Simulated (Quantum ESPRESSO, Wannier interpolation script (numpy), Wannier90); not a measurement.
# Spin Hall response of 2H MoS2 monolayer, part 3 of 3

Aim: the intrinsic spin Hall conductivity of 2H MoS2 monolayer and its change with filling.

Quantum ESPRESSO and Wannier90; PBE, plane waves, spinors with spin–orbit coupling; Wannier interpolation.

So far. Step 3 (Relaxation): Over 1 geometries the lattice constant goes from 3.184 to 3.184 Å and the thickness between the outer atoms from 3.13 to 3.13 Å; the total force ends at 0.012 eV/Å. Step 4 (The state with spin–orbit coupling): The run, held to time reversal, converged; its Fermi energy lies at 1.03 eV on this program's zero.

### 10. Interpolation on dense meshes

Level of this step: Wannier interpolation of PBE plane-wave DFT on spinors with spin-orbit coupling, PseudoDojo norm-conserving fully relativistic potentials; rigid bands, intrinsic parts (Wannier interpolation script (numpy)).

The spin Berry curvature peaks sharply where spin–orbit coupling splits states near the Fermi energy, so the sum is repeated on finer meshes, and a temperature smooths the occupation step.

A script takes Wannier90's subspace and gauge as they are, with no iterations of its own, and reads the exact spin matrices. Pairs of states closer than 0.02 eV are damped in the spin and orbital sums (the key broadening serves the optics alone). Meshes are rounded to multiples of the Wannier mesh, and the results are averaged over the point group, which imposes its zeros and equalities. The cell holds 16.4 Å along the normal, vacuum included. Logs give S/cm of that cell; tables and results give the sheet's conductance, and components with a current or field along the normal have no meaning.

Input file berry.in:

```
seed = w
model = wannier90
reduce_mesh = true
fermi_energy = 1.05356
temperature = 100
threads = 4
meshes = 60 60 1  125 125 1  190 190 1
outer_window = -14.14 23.08
frozen_window = -14.14 4.97
broadening = 0.1
plane = -0.5 -0.5 -0.0  1 0 0  0 1 0
plane_points = 61
filled_bands = 18
```

The run is started by

```console
$ python berry.py berry.in
```

Log:

```text
Wannier interpolation of Berry-phase quantities

 bands 94, functions 28, k-points 25 (5 5 1), neighbours 8
 states in the outer window: 76 to 92; frozen: 26 to 26
 subspace: Omega_I = 29.4161 A^2 [...]; least singular value of the projections 4.98e-02; [...]; share on the trial orbitals 0.9203
 total spread 47.8043 A^2
   n      centre (A)                     spread (A^2)
   1   -0.0008   -0.0102    8.1750     7.8951
   2   -0.0008   -0.0102    8.1750     7.8951
   3   -0.0021   -0.0314    8.1750     1.3397
   4   -0.0021   -0.0314    8.1750     1.3397
   5    0.0000    0.0001    8.1750     1.4797
   6    0.0000    0.0001    8.1750     1.4797
[...]
sums are averaged over 24 operations of the point group (12 with time reversal)
 model ready after 1 s

 anomalous Hall conductivity at the Fermi level (S/cm)
   mesh            T = 0: yz          zx          xy    |  T: yz          zx          xy       seconds   points summed
   60   60    1          0.0         0.0         0.0  |         0.0         0.0         0.0       1.2      3600
  125  125    1          0.0         0.0         0.0  |         0.0         0.0         0.0       0.6      1625
  190  190    1          0.0         0.0         0.0  |         0.0         0.0         0.0       1.1      3500
 mesh 60 60 1: spin Hall z:xy x:yz y:zx       0.9       1.4       1.3; orbital      35.5      84.6     412.8; Nernst   0.000   0.000   0.000
 mesh 125 125 1: spin Hall z:xy x:yz y:zx       0.4       1.3       1.3; orbital      44.9      85.0     413.1; Nernst   0.000   0.000   0.000
 mesh 190 190 1: spin Hall z:xy x:yz y:zx      -0.2       1.3       1.3; orbital      42.9      85.0     413.1; Nernst   0.000   0.000   0.000
 largest part removed by the averaging on the shifted mesh 60 60 1 (noise of model and mesh): ahc 2, shc 0, ohc 21

 at the Fermi level, T = 100 K: states below 17.962, density of states 0.058 /eV a cell
[...]
plasma energies xx yy zz (eV):    1.959    1.959    0.000
[...]
spin Hall conductivity ((hbar/e) S/cm); rows current, columns field
   x         0.0        0.0        0.0
             0.0        0.0        1.3
             0.0       -1.3        0.0
   y         0.0        0.0       -1.3
             0.0        0.0        0.0
             1.3        0.0        0.0
   z         0.0       -0.2        0.0
             0.2        0.0        0.0
             0.0        0.0        0.0
 orbital (atom-centred) Hall conductivity ((hbar/e) S/cm); rows current, columns field
   x         0.0        0.0        0.0
             0.0        0.0       85.0
             0.0     -413.1        0.0
   y         0.0        0.0      -85.0
             0.0        0.0        0.0
           413.1        0.0        0.0
   z         0.0       42.9        0.0
           -42.9        0.0        0.0
             0.0        0.0        0.0
[...]
curvature map on 61 x 61 points: largest |Omega| x y z (A^2)        0.0        0.0       76.2

 hybrid Wannier centres of the lowest 18 bands of the model
   normal  place   least direct gap (eV)   Z2
   b3      0.0          1.177                  0

 done after 6 s
```

Elapsed: 6 s, on 4 threads of Arm Neoverse V2, shared host; peak memory 0.19 GiB.

The model misses the run's bands near the Fermi energy by more than 50 meV r.m.s. or 400 meV, so its sums are not taken as properties.

Numbers from this step:

* least singular value of the projections: 0.04976
* miss along the path near the Fermi energy, r.m.s.: 0.178 eV
* miss along the path near the Fermi energy, largest: 1.479 eV

### 11. Spin Hall conductivity by postw90

postw90 gives one component by its own formula, as a check of size and sign.

Input file w.win:

```
(the same file with)
berry = true
berry_task = shc
shc_method = qiao
berry_kmesh = 55 55 1
shc_alpha = 1
shc_beta = 2
shc_gamma = 3
kubo_adpt_smr = false
kubo_smr_fixed_en_width = 0.02
fermi_energy_min = 0.0536
fermi_energy_max = 2.0536
fermi_energy_step = 0.1
```

The run is started by

```console
$ OMP_NUM_THREADS=1 mpirun -n 4 postw90.x w > shc.out
```

Log:

```text
[excerpt: banners, tables of k-points and intermediate centres left out]
                                    SYSTEM
                                    ------
                              Lattice Vectors (Ang)
                    a_1     3.184363   0.000000   0.000000
                    a_2    -1.592181   2.757739   0.000000
                    a_3     0.000000   0.000000  16.350000
                   Unit Cell Volume:     143.57985  (Ang^3)
                        Reciprocal-Space Vectors (Ang^-1)
                    b_1     1.973137   1.139191  -0.000000
                    b_2     0.000000   2.278383   0.000000
                    b_3     0.000000  -0.000000   0.384293
 *----------------------------------------------------------------------------*
 |   Site       Fractional Coordinate          Cartesian Coordinate (Ang)     |
 +----------------------------------------------------------------------------+
 | mo   1   0.00000   0.00000   0.50000   |    0.00000   0.00000   8.17500    |
 | s    1   0.33333   0.66667   0.59564   |   -0.00000   1.83849   9.73866    |
 | s    2   0.33333   0.66667   0.40436   |   -0.00000   1.83849   6.61134    |
 *----------------------------------------------------------------------------*
 *-------------------------------- POSTW90 -----------------------------------*
 |  Number of Wannier Functions               :                28             |
 |  Number of electrons per state             :                 1             |
 |  Scissor shift applied to conduction bands :             0.000             |
 |  Number of valence bands                   :       not defined             |
 |  Fermi energy     :      21 steps from    0.054 to    2.054 eV             |
 |  Output verbosity (1=low, 5=high)          :                 1             |
[... cut ...]
 | Completeness relation is fully satisfied [Eq. (B1), PRB 56, 12847 (1997)]  |
 +----------------------------------------------------------------------------+
 |                  b_k Vectors (Ang^-1) and Weights (Ang^2)                  |
 |                  ----------------------------------------                  |
 |            No.         b_k(x)      b_k(y)      b_k(z)        w_b           |
 |            ---        --------------------------------     --------        |
 +----------------------------------------------------------------------------+
 |                           b_k Directions (Ang^-1)                          |
 |                           -----------------------                          |
 |            No.           x           y           z                         |
 |            ---        --------------------------------                     |
 +----------------------------------------------------------------------------+
 Reading restart information from file w.chk :
 written on   at 00:14:26 ... done
 Reading overlaps from w.mmn in get_AA_R
 Computed and read Wannier centres different. This can happen for guiding_centres=T
 Reading spin matrices from w.spn in get_SS_R : Created
 Reading spin matrices from w.spn in get_SHC_R : Created
 Reading overlaps from w.mmn in get_SHC_R
 Properties calculated in module  b e r r y
   * Spin Hall Conductivity
     Qiao's SHC (Phys.Rev.B 98.214402)
     Fermi energy scan
 Calculation started
 Interpolation grid: 55 55 1
 Using fixed smearing
       fixed smearing width    0.020 eV
 Output data files related to Spin Hall conductivity:
   * w-shc-fermiscan.dat
 All done: postw90 exiting
```

Hardware: 4 MPI ranks.

T = 0 K, mesh [55, 55, 1]. Spin Hall conductivity, z:xy against shift of the Fermi energy, zero at the Fermi energy typed for the model:

| shift of the Fermi energy (eV) | spin Hall conductivity, z:xy ((hbar/e) e²/h) |
| --- | --- |
| -1.000 | 0.005 |
| -0.900 | 0.002 |
| -0.800 | 0 |
| -0.700 | 0.007 |
| -0.600 | -0.004 |
| -0.500 | 0 |
| -0.400 | -0.007 |
| -0.300 | 0.017 |
| -0.200 | -0.01 |
| -0.100 | 0.003 |
| 0.000 | -0.011 |
| 0.100 | 0.006 |
| 0.200 | -0.005 |
| 0.300 | 0 |
| 0.400 | 0.006 |
| 0.500 | 0.01 |
| 0.600 | 0.01 |
| 0.700 | 0.01 |
| 0.800 | 0.01 |
| 0.900 | -0.005 |
| 1.000 | -0.007 |

The scan is centred on the Fermi energy typed for the model. At zero temperature and on this coarse mesh it is a rough check.

### 12. Results

- Hall conductivities: none obtained

**Reading.** No Hall value is taken from this chain: the model missed its limits, as told above.

[Logs and program files are shortened in this print: banners, set-up blocks, solver, clock and traceback lines can be left out without a mark of their own.]

[Logs are printed without paths, hosts, clocks, repeated set-up lines and the standing remarks that a program may print on its own settings, such as how far it seeks lower states.]

[Hosts, paths, dates, database ids (printed as entryN), source tags and the programs' standing remarks are cut or masked in the printed files.]

[Where a cell is said to come from a database of computed structures, the database is the Materials Project.]

[Lattice constants of own cells that a recipe calls measured were typed without a cited source.]

[This study's Quantum ESPRESSO runs used version 7.5.]
